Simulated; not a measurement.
# linear Au chain: one bond drawn out, part 2 of 4

How fast does the current decay across a gap in a linear Au chain?

DFT PBE, plane waves, PAW; relaxation of a chain's period (the session's first sound run).

So far. Step 2 (Relaxation of atoms and period): The cell's length comes to 2.581 Å with no moment.

## (3) Bands of the perfect wire

This step: DFT PBE, plane waves, PAW; channels and complex bands of a perfect chain.

At the relaxed period the Bloch states of the perfect chain are found at each energy: those that move forward count the open channels, and those that decay describe how a disturbance dies away inside the wire itself. An energy step of 0.035 eV is under the 0.039 eV that the program asks for its thermal average at 300 K.

File input.yaml:

```yaml
crystal:
  lattice:
    - [7.5, 0.0, 0.0]
    - [0.0, 7.5, 0.0]
    - [0.0, 0.0, 2.5813612835]
  atoms:
    - { symbol: Au, position: [0.5, 0.5, 0.0] }
kpoints:
  mp_grid: { grid: [1, 1, 31] }
scf:
  occupations: { method: fermi_dirac, width: 0.05 }
hamiltonian:
  xc: pbe
output:
  transmission:
    e_range: [-2, 2]
    de: 0.035
    kmesh: [1, 1]
    reduced_basis: true
    leads: [[0, 0]]
```

The run is started by

```sh
$ dft run input.yaml --threads 4 --pin off --max-ram 8192MiB --backend cpu --events-out ev --progress --plain --runs-dir out
```

Numbers of over 12 decimals in the logs are rounded to 6 here.

The log of the run:

```text
[...]
Crystal: 1 atoms, lattice volume = 145.202 Å³
Basis set: ecut = 420 eV, 2857 PW (Γ)
Bands: 14, of which v1, the nominal top of the filled ones, is band 10 counted from 1 (9 counted from 0)
Symmetry: 16 space group operations
[...]
k-points: 16 of 31
[...]
SCF iter   1: F=—  HF=-13147.859858 eV  |F-HF|=—  |Δ(HF+E_count)|=         —  Δρ=2.89e-3  dr2=1.33e-2  ethr=1.77e-3  ⟨swp⟩=5.9  Hψ=1248  notcnv=0
[...]
SCF iter   6: F=-13147.859193 eV  HF=-13147.859193 eV  |F-HF|=2.18e-10  |Δ(HF+E_count)|=   2.60e-8  Δρ=6.68e-7  dr2=3.68e-10  ethr=2.57e-10  ⟨swp⟩=3.4  Hψ=821  notcnv=0
SCF 1 converged in 6 iterations: F = -13147.859193 eV  dr2 = 3.68e-10
[...]
transmission: 4 of 24 steps passed
transmission: 8 of 24 steps passed
[...]
transmission: 24 of 24 steps passed
SCF converged after 6 iterations
Free energy (F): -13147.859193 eV
[...]
Internal energy: -13147.845111 eV  (E = F + TS)
E sigma→0 (E₀):  -13147.852152 eV
Entropy (-TS):   -0.014081 eV (-14.081 meV/atom)
Fermi energy:    -3.466667 eV
[...]
--- Band table (eV; the first three rows and the last of 16) ---
  k-point 0: bands = [... 6 lower, -4.9034, -4.5548, -3.5020, -3.5020, 0.8307, 0.8307, 2.4630, 3.8536]
  k-point 1: bands = [... 6 lower, -4.8980, -4.5411, -3.5482, -3.5482, 0.8793, 0.8793, 2.4854, 3.8759]
  k-point 2: bands = [... 6 lower, -4.8820, -4.5000, -3.6799, -3.6799, 1.0191, 1.0191, 2.5525, 3.9427]
  k-point 15: bands = [... 6 lower, -4.3476, -4.3468, -3.6414, 1.1885, 3.2917, 6.2637, 6.2637, 7.6448]
--- Transmission ---
  basis      : 497 plane waves across, 4 finite elements along
  points     : 1, standing for a mesh of 1 x 1
  filling    : by the input's occupations and mesh, since the crystals that have channels conduct as metals do. If one of these is a semiconductor, that mesh has misplaced its level
  energies   : 115 from -2.000000 to 1.990000 eV about the Fermi level, 0.035000 eV apart; the leads are filled to 0.000000 eV, and channels, transmission and decay are at -0.005000 eV
  crystal 0  : Au1, at the sites [0, 0], period 2.5814 Å: whole cells are its period
    offset         : up to 0.0000 Å between an atom of the period and one for which it stands
    filled         : 27.3 meV over the level at which it is neutral
    channels       : 1.000000e0 a spin
    conductance    : 1.9367e14 S/m² at 300 K; may be off by some 0.1 % by where its bands' edges are placed, 31.4 % from the distance to neutral
```

Wall time 14 s (4 threads of AMD EPYC 7R13 (Zen 3), shared host); peak memory 0.5 GiB; 46 s of CPU time.

This step gave:

```yaml
energy_at_zero_smearing: -13147.8522 eV
channels_at_the_energy_nearest_the_fermi_level_one_spin: 1
conductance_of_the_lead_as_this_run_defines_it: 1.406 G₀
band_gap: 0 eV
```

Open channels of the lead, one spin against energy, zero at the Fermi level:

| energy (eV) | open channels of the lead, one spin |
| --- | --- |
| -2.000 | 3 |
| -1.895 | 3 |
| -1.790 | 3 |
| -1.685 | 3 |
| -1.615 | 3 |
| -1.510 | 3 |
| -1.405 | 5 |
| -1.300 | 5 |
| -1.195 | 5 |
| -1.090 | 5 |
| -0.985 | 6 |
| -0.915 | 6 |
| -0.810 | 4 |
| -0.705 | 4 |
| -0.600 | 4 |
| -0.495 | 4 |
| -0.390 | 4 |
| -0.285 | 4 |
| -0.215 | 4 |
| -0.110 | 3 |
| -0.005 | 1 |
| 0.100 | 1 |
| 0.205 | 1 |
| 0.310 | 1 |
| 0.415 | 1 |
| 0.485 | 1 |
| 0.590 | 1 |
| 0.695 | 1 |
| 0.800 | 1 |
| 0.905 | 1 |
| 1.010 | 1 |
| 1.115 | 1 |
| 1.185 | 1 |
| 1.290 | 1 |
| 1.395 | 1 |
| 1.500 | 1 |
| 1.605 | 1 |
| 1.710 | 1 |
| 1.815 | 1 |
| 1.885 | 1 |

The slowest values at each energy, most degenerate partners merged, listed up to 1.5 1/Å. Im kz of the slowest decaying states against energy, zero at the Fermi level:

```csv
energy (eV),decay 1 (Å⁻¹),decay 2 (Å⁻¹),decay 3 (Å⁻¹),decay 4 (Å⁻¹)
-2.000,0.624,0.713,0.717,1.47
-1.790,0.551,0.583,0.587,1.45
-1.615,0.427,0.432,0.480,1.44
-1.405,0.375,1.42,1.44,-
-1.195,0.219,1.40,1.43,-
-0.985,1.38,1.41,-,-
-0.810,0.258,0.259,1.36,1.39
-0.600,0.491,0.491,1.34,1.37
-0.390,0.618,0.619,1.32,1.35
-0.215,0.695,0.696,1.30,1.34
-0.005,0.0630,0.204,0.767,0.768
0.205,0.172,0.310,0.825,0.826
0.415,0.228,0.386,0.874,0.874
0.590,0.261,0.437,0.908,0.908
0.800,0.292,0.488,0.944,0.944
1.010,0.316,0.531,0.975,0.975
1.185,0.332,0.562,0.998,0.999
1.395,0.346,0.595,1.02,1.02
1.605,0.356,0.624,1.05,1.05
1.815,0.363,0.649,1.07,1.07
```

By hand: the program gives 1.9367 × 10^14 S/m² over the cell's cross-section of 56.25 Å² = 5.625 × 10^-19 m², so one cell conducts 1.089 × 10^-4 S. Divided by G0 = 2e²/h = 7.748 × 10^-5 S this is 1.41 G0, a resistance of 9.18 kΩ.

At the computed energy nearest the Fermi level there are 1 channel a spin, and the thermal average gives 1.41 G₀.

## (4) The open system, stretch of the bond -0.2 Å

This step: DFT PBE, plane waves, PAW; transmission of a junction in a chain.

System of this step: linear Au chain. The cell holds 12 atoms: 12 Au. Its edges and angles: a = 7.500 Å, b = 7.500 Å, c = 30.776 Å, α = 90.0°, β = 90.0°, γ = 90.0°. Vacuum lies along a and b. The structure's axis is c.

The cell is now read as a scatterer between two semi-infinite leads, named by two sites one period apart. The scattering states in its self-consistent potential are matched to the leads' states at each energy. One point across is taken, as for a wire in vacuum.

File input.yaml:

```yaml
crystal:
  lattice:
    - [7.5, 0.0, 0.0]
    - [0.0, 7.5, 0.0]
    - [0.0, 0.0, 30.7763354022]
  atoms:
    - { symbol: Au, position: [0.5, 0.5, 0.0] }
    - { symbol: Au, position: [0.5, 0.5, 0.083874875] }
    - { symbol: Au, position: [0.5, 0.5, 0.16774975] }
    - { symbol: Au, position: [0.5, 0.5, 0.251624625] }
    - { symbol: Au, position: [0.5, 0.5, 0.3354995] }
    - { symbol: Au, position: [0.5, 0.5, 0.419374375] }
    - { symbol: Au, position: [0.5, 0.5, 0.49675075] }
    - { symbol: Au, position: [0.5, 0.5, 0.580625625] }
    - { symbol: Au, position: [0.5, 0.5, 0.6645005] }
    - { symbol: Au, position: [0.5, 0.5, 0.748375375] }
    - { symbol: Au, position: [0.5, 0.5, 0.83225025] }
    - { symbol: Au, position: [0.5, 0.5, 0.916125125] }
kpoints:
  mp_grid: { grid: [1, 1, 4] }
scf:
  occupations: { method: fermi_dirac, width: 0.05 }
hamiltonian:
  xc: pbe
output:
  transmission:
    e_range: [-2, 2]
    de: 0.035
    kmesh: [1, 1]
    reduced_basis: true
    leads: [[11, 0]]
  dos: { projected: true, e_range: [-4, 3] }
  write_potential: true
  write_density: true
  volumetric_format: npy
```

The log of the run:

```text
[...]
Crystal: 12 atoms, lattice volume = 1731.169 Å³
Basis set: ecut = 420 eV, 33863 PW (Γ)
Bands: 137, of which v1, the nominal top of the filled ones, is band 114 counted from 1 (113 counted from 0)
Symmetry: 16 space group operations
[...]
k-points: 3 of 4
[...]
SCF iter   1: F=—  HF=-157774.108442 eV  |F-HF|=—  |Δ(HF+E_count)|=         —  Δρ=2.99e-3  dr2=2.63e-1  ethr=1.77e-3  ⟨swp⟩=6.7  Hψ=1646  notcnv=0  defer=1
[...]
SCF iter  12: F=-157774.099942 eV  HF=-157774.099942 eV  |F-HF|=4.40e-8  |Δ(HF+E_count)|=   6.66e-9  Δρ=1.19e-6  dr2=4.84e-8  ethr=4.39e-11  ⟨swp⟩=13.7  Hψ=1405  notcnv=0
SCF 1 converged in 12 iterations: F = -157774.099942 eV  dr2 = 4.84e-8
[...]
transmission: 39 of 234 steps passed
transmission: 78 of 234 steps passed
[...]
transmission: 234 of 234 steps passed
WARN: The output density's exchange-correlation potential varies sharply where the density is thin. Do not read a vacuum level from v_tot or v_xc, or from such a field of the output density. On a cell that repeats whose density bears no net charge and no dipole along the vacuum's axis use v_es (v_loc + v_h of the components); under efield.dipole_correction with no amplitude use v_es + v_field, which holds any externa [...]
SCF converged after 12 iterations
Free energy (F): -157774.099942 eV
[...]
Internal energy: -157773.910387 eV  (E = F + TS)
E sigma→0 (E₀):  -157774.005165 eV
Entropy (-TS):   -0.189555 eV (-15.796 meV/atom)
Fermi energy:    -3.438973 eV
[...]
--- Band table (eV) ---
  k-point 0: bands = [... 110 lower, -3.6961, -3.6679, -3.6071, -3.4659, -3.4659, -2.5945, -2.5503, -0.5029, ... 19 higher]
  k-point 1: bands = [... 110 lower, -3.6394, -3.6176, -3.4908, -3.4857, -3.4857, -2.9495, -2.1229, -1.0614, ... 19 higher]
  k-point 2: bands = [... 110 lower, -3.5573, -3.5573, -3.5336, -3.5336, -3.2675, -3.2366, -1.6393, -1.5886, ... 19 higher]
--- Transmission ---
  basis      : 497 plane waves across, 39 finite elements along
  points     : 1, standing for a mesh of 1 x 1
[...]
crystal 0  : Au1, at the sites [11, 0], period 2.5814 Å, over 30.98 Å; its Hamiltonian steps by up to 5.2 meV
[...]
filled         : 20.5 meV over the level at which it is neutral
    channels       : 1.000000e0 a spin
[...]
junction   : crystal 0 to crystal 0, -0.59 to 27.60 Å
    transmission   : 9.899588e-1 a spin
    error estimate : 8.914906e-7 a spin from the reduction of the transverse basis, at the most 1.409327e-4 at -1.335000 eV
    conductance    : 2.0311e14 S/m² at 300 K (2.0332e14 on every other energy)
    error estimate : 0.1 % from the energy spacing and 0.1 % from band edges of the leads and from resonances (wavevectors taken as independent; lower de), 0.1 % from the reduction of the transverse basis, 11.2 % from the steps of its leads' Hamiltonians or their offsets (lay more layers), 22.8 % from the distance to neutral
    resistance     : 9.4634e-5 Ω µm² beyond half of each lead's own
```

Wall time 2.1 min (4 threads); peak memory 3.1 GiB; 7.5 min of CPU time.

Numbers from this step:

```yaml
energy_at_zero_smearing: -157774.0052 eV
transmission_at_the_energy_nearest_the_fermi_level_one_spin: 0.9900
step_of_the_lead_s_hamiltonian: 5.2 meV
conductance_of_the_lead_as_this_run_defines_it: 1.504 G₀
conductance_of_the_junction: 1.475 G₀
```

The transmission, one spin by energy, zero at the Fermi level:

energy (eV), transmission, one spin and a bar from the least value:
```
   -2.000       2.60 ############
   -1.790       2.66 #############
   -1.615       2.69 #############
   -1.405       4.35 ##########################
   -1.195       4.62 ############################
   -0.985       4.86 ##############################
   -0.810       3.60 ####################
   -0.600       3.64 #####################
   -0.390       3.66 #####################
   -0.215       3.79 ######################
   -0.005       0.99 
    0.205       0.99 
    0.415       0.99 
    0.590       0.99 
    0.800       0.99 
    1.010       0.99 
    1.185       0.99 
    1.395       0.99 
    1.605       0.99 
    1.815       0.99
```

Table of open channels of the lead, one spin by energy, zero at the Fermi level:

(Unchanged from step 3.)

Projected DOS an atom over height of the atomic layer and energy from the Fermi level. Layers: Au Au Au Au Au Au Au Au Au Au Au Au (hydrogen named only where alone); broadened by a Gaussian of 0.15 eV, since few k-points sample the long cell.

Ten even steps from '0' (0.11 states/eV) to '9' (7.86 states/eV), each cell a mean:
```
000000000000
000000000000
000000000000
000000000000
000000000000
111111111111
333233332333
333323323333
334432234433
878865568878
999998899999
777786687777
323346643323
112122221211
111120021111
221220022122
223320023322
222111111222
000014410000
000002200000
000000000000
000000000000
```
Columns: height of the atomic layer (Å) from 0 to 28.2; rows upwards: energy from the Fermi level (eV) from -3.98 to 1.47.

By hand: the program gives 2.0311 × 10^14 S/m² over the cell's cross-section of 56.25 Å² = 5.625 × 10^-19 m², so one cell conducts 1.142 × 10^-4 S. Divided by G0 = 2e²/h = 7.748 × 10^-5 S this is 1.47 G0, a resistance of 8.75 kΩ.

The conductance is 1.47 G₀, with 1 channel a spin open in the lead; the transmission at the nearest energy alone would give 0.990 G₀, so T(E) varies within the thermal window. The lead alone conducts 1.50 G₀, not 1, since a band edge lies within the thermal window. The lead's Hamiltonian steps by 5.2 meV, which the program lets pass, though it counts in the error estimate. The largest term of the program's error estimate is 23 %.

## (5) The open system, stretch of the bond 0.3 Å

The bond is now opened by 0.3 Å, the other bonds kept.

The cell differs from the one that the last finished run ended in (c 30.776 → 31.276 Å).

input.yaml, the sections that differ from step 4:

```yaml
crystal:
  lattice:
    - [7.5, 0.0, 0.0]
    - [0.0, 7.5, 0.0]
    - [0.0, 0.0, 31.2763354022]
  atoms:
    - { symbol: Au, position: [0.5, 0.5, 0.0] }
    - { symbol: Au, position: [0.5, 0.5, 0.082534007] }
    - { symbol: Au, position: [0.5, 0.5, 0.165068014] }
    - { symbol: Au, position: [0.5, 0.5, 0.247602021] }
    - { symbol: Au, position: [0.5, 0.5, 0.330136028] }
    - { symbol: Au, position: [0.5, 0.5, 0.412670035] }
    - { symbol: Au, position: [0.5, 0.5, 0.504795958] }
    - { symbol: Au, position: [0.5, 0.5, 0.587329965] }
    - { symbol: Au, position: [0.5, 0.5, 0.669863972] }
    - { symbol: Au, position: [0.5, 0.5, 0.752397979] }
    - { symbol: Au, position: [0.5, 0.5, 0.834931986] }
    - { symbol: Au, position: [0.5, 0.5, 0.917465993] }
# kpoints, scf, hamiltonian, output: as in step 4
```

The log of the run:

```text
[...]
Crystal: 12 atoms, lattice volume = 1759.294 Å³
Basis set: ecut = 420 eV, 34449 PW (Γ)
Bands: 137, of which v1, the nominal top of the filled ones, is band 114 counted from 1 (113 counted from 0)
Symmetry: 16 space group operations
[...]
k-points: 3 of 4
[...]
SCF iter   1: F=—  HF=-157774.131414 eV  |F-HF|=—  |Δ(HF+E_count)|=         —  Δρ=3.33e-3  dr2=2.51e-1  ethr=1.77e-3  ⟨swp⟩=6.7  Hψ=1625  notcnv=0  defer=4
[...]
SCF iter  13: F=-157774.110231 eV  HF=-157774.110231 eV  |F-HF|=3.41e-8  |Δ(HF+E_count)|=   2.74e-9  Δρ=8.81e-7  dr2=4.44e-8  ethr=4.39e-11  ⟨swp⟩=13.0  Hψ=1415  notcnv=0
SCF 1 converged in 13 iterations: F = -157774.110231 eV  dr2 = 4.44e-8
[...]
transmission: 40 of 240 steps passed
transmission: 80 of 240 steps passed
[...]
transmission: 240 of 240 steps passed
[...]
SCF converged after 13 iterations
Free energy (F): -157774.110231 eV
[...]
Internal energy: -157773.925055 eV  (E = F + TS)
E sigma→0 (E₀):  -157774.017643 eV
Entropy (-TS):   -0.185176 eV (-15.431 meV/atom)
Fermi energy:    -3.500887 eV
[...]
--- Band table (eV) ---
  k-point 0: bands = [... 110 lower, -3.7198, -3.6692, -3.6687, -3.5457, -3.5457, -2.6684, -2.5787, -0.6514, ... 19 higher]
  k-point 1: bands = [... 110 lower, -3.7008, -3.6787, -3.5627, -3.5627, -3.5101, -2.9876, -2.1910, -1.1679, ... 19 higher]
  k-point 2: bands = [... 110 lower, -3.6347, -3.6347, -3.5996, -3.5996, -3.3102, -3.2489, -1.7523, -1.6498, ... 19 higher]
--- Transmission ---
  basis      : 497 plane waves across, 40 finite elements along
  points     : 1, standing for a mesh of 1 x 1
[...]
filled         : 33.3 meV over the level at which it is neutral
    channels       : 1.000000e0 a spin
[...]
junction   : crystal 0 to crystal 0, -0.59 to 28.10 Å
    transmission   : 9.604589e-1 a spin
[...]
conductance    : 1.7256e14 S/m² at 300 K (1.7293e14 on every other energy)
[...]
resistance     : 3.4154e-4 Ω µm² beyond half of each lead's own
```

It took 79 s on 4 threads; peak memory 3.2 GiB.

This step gave:

```
energy at zero smearing                                      : -157774.0176 eV
transmission at the energy nearest the Fermi level, one spin : 0.9605
step of the lead's Hamiltonian                               : 6.3 meV
conductance of the lead as this run defines it               : 1.331 G₀
conductance of the junction                                  : 1.253 G₀
```

Table of transmission, one spin by energy, zero at the Fermi level:

energy (eV), transmission, one spin and a bar from the least value:
```
   -2.000       1.98 ##########
   -1.790       2.12 ############
   -1.615       2.22 #############
   -1.405       2.29 ##############
   -1.195       3.22 #######################
   -0.985       3.70 ############################
   -0.915       3.89 ##############################
   -0.810       2.94 ####################
   -0.600       3.13 ######################
   -0.390       3.18 #######################
   -0.215       3.38 #########################
   -0.005       0.96 
    0.205       0.97 
    0.415       0.97 
    0.590       0.97 
    0.800       0.97 
    1.010       0.97 
    1.185       0.97 
    1.395       0.97 
    1.605       0.97 
    1.815       0.98
```

Projected DOS an atom over height of the atomic layer and energy from the Fermi level. Layers: Au Au Au Au Au Au Au Au Au Au Au Au (hydrogen named only where alone); broadened by a Gaussian of 0.15 eV, since few k-points sample the long cell.

Ten even steps from '_' (0.12 states/eV) to '@' (8.42 states/eV), each cell a mean:
```
________________________
________________________
________________________
________________________
________________________
..........____..........
::--------::::--------::
--::::------------::::--
--------==++++==--------
##%%####%%@@@@%%####%%##
@@%%@@%%%%@@@@%%%%@@%%@@
##****##++++++++##****##
::--::--..::::..--::--::
..........::::..........
......__..::::..__......
..::....::::::::....::..
::::::--::....::--::::::
::::::....____....::::::
________________________
________________________
________________________
________________________
```
Columns: height of the atomic layer (Å) from 0 to 28.7 (not evenly spaced); rows upwards: energy from the Fermi level (eV) from -3.98 to 1.47.

The conductance is 1.25 G₀, with 1 channel a spin open in the lead; the transmission at the nearest energy alone would give 0.960 G₀, so T(E) varies within the thermal window. The conductance is 0.85 times that of the last run that gave one. The lead's Hamiltonian steps by 6.3 meV, which the program lets pass, though it counts in the error estimate. The largest term of the program's error estimate is 36 %.

## (6) The open system, stretch of the bond 0.7 Å

The bond is now opened by 0.7 Å, the other bonds kept.

The cell differs from the one that the last finished run ended in (c 31.276 → 31.676 Å).

input.yaml, the sections that differ from step 5:

```yaml
crystal:
  lattice:
    - [7.5, 0.0, 0.0]
    - [0.0, 7.5, 0.0]
    - [0.0, 0.0, 31.6763354022]
  atoms:
    - { symbol: Au, position: [0.5, 0.5, 0.0] }
    - { symbol: Au, position: [0.5, 0.5, 0.08149179] }
    - { symbol: Au, position: [0.5, 0.5, 0.162983581] }
    - { symbol: Au, position: [0.5, 0.5, 0.244475371] }
    - { symbol: Au, position: [0.5, 0.5, 0.325967161] }
    - { symbol: Au, position: [0.5, 0.5, 0.407458952] }
    - { symbol: Au, position: [0.5, 0.5, 0.511049258] }
    - { symbol: Au, position: [0.5, 0.5, 0.592541048] }
    - { symbol: Au, position: [0.5, 0.5, 0.674032839] }
    - { symbol: Au, position: [0.5, 0.5, 0.755524629] }
    - { symbol: Au, position: [0.5, 0.5, 0.837016419] }
    - { symbol: Au, position: [0.5, 0.5, 0.91850821] }
# kpoints, scf, hamiltonian, output: as in step 5
```

The log of the run:

```text
[...]
Crystal: 12 atoms, lattice volume = 1781.794 Å³
Basis set: ecut = 420 eV, 34801 PW (Γ)
Bands: 137, of which v1, the nominal top of the filled ones, is band 114 counted from 1 (113 counted from 0)
Symmetry: 16 space group operations
[...]
k-points: 3 of 4
[...]
basis      : 497 plane waves across, 40 finite elements along
  points     : 1, standing for a mesh of 1 x 1
[...]
filled         : 38.5 meV over the level at which it is neutral
    channels       : 1.000000e0 a spin
[...]
junction   : crystal 0 to crystal 0, -0.59 to 28.50 Å
    transmission   : 7.780059e-1 a spin
[...]
conductance    : 1.2431e14 S/m² at 300 K (1.2500e14 on every other energy)
[...]
resistance     : 2.3699e-3 Ω µm² beyond half of each lead's own
[key lines of the parts left out:]
SCF converged after 14 iterations
Free energy (F): -157773.742916 eV
Fermi energy:    -3.525588 eV
```

Elapsed: 71 s, on 4 threads; peak memory 3.2 GiB.

The transmission, one spin by energy, zero at the Fermi level:

```csv
energy (eV),"transmission, one spin"
-2.000,0.664
-1.790,0.755
-1.615,0.827
-1.405,0.892
-1.195,1.10
-1.055,1.40
-0.985,1.14
-0.810,1.13
-0.600,1.41
-0.390,1.51
-0.215,1.77
-0.075,1.75
-0.005,0.778
0.205,0.788
0.415,0.790
0.590,0.792
0.800,0.797
1.010,0.804
1.185,0.811
1.395,0.820
1.605,0.830
1.815,0.841
```

The conductance is 0.902 G₀, with 1 channel a spin open in the lead. The conductance is 0.72 times that of the last run that gave one. The lead's Hamiltonian steps by 13.0 meV, which the program lets pass, though it counts in the error estimate. The largest term of the program's error estimate is 27 %.

(Continued in part 3 of 4.)

[Logs are printed without paths, hosts, clocks, repeated set-up lines and the standing remarks that a program may print on its own settings, such as how far it seeks lower states.]

[Hosts, paths, dates, database ids (printed as entryN), source tags and the programs' standing remarks are cut or masked in the printed files.]
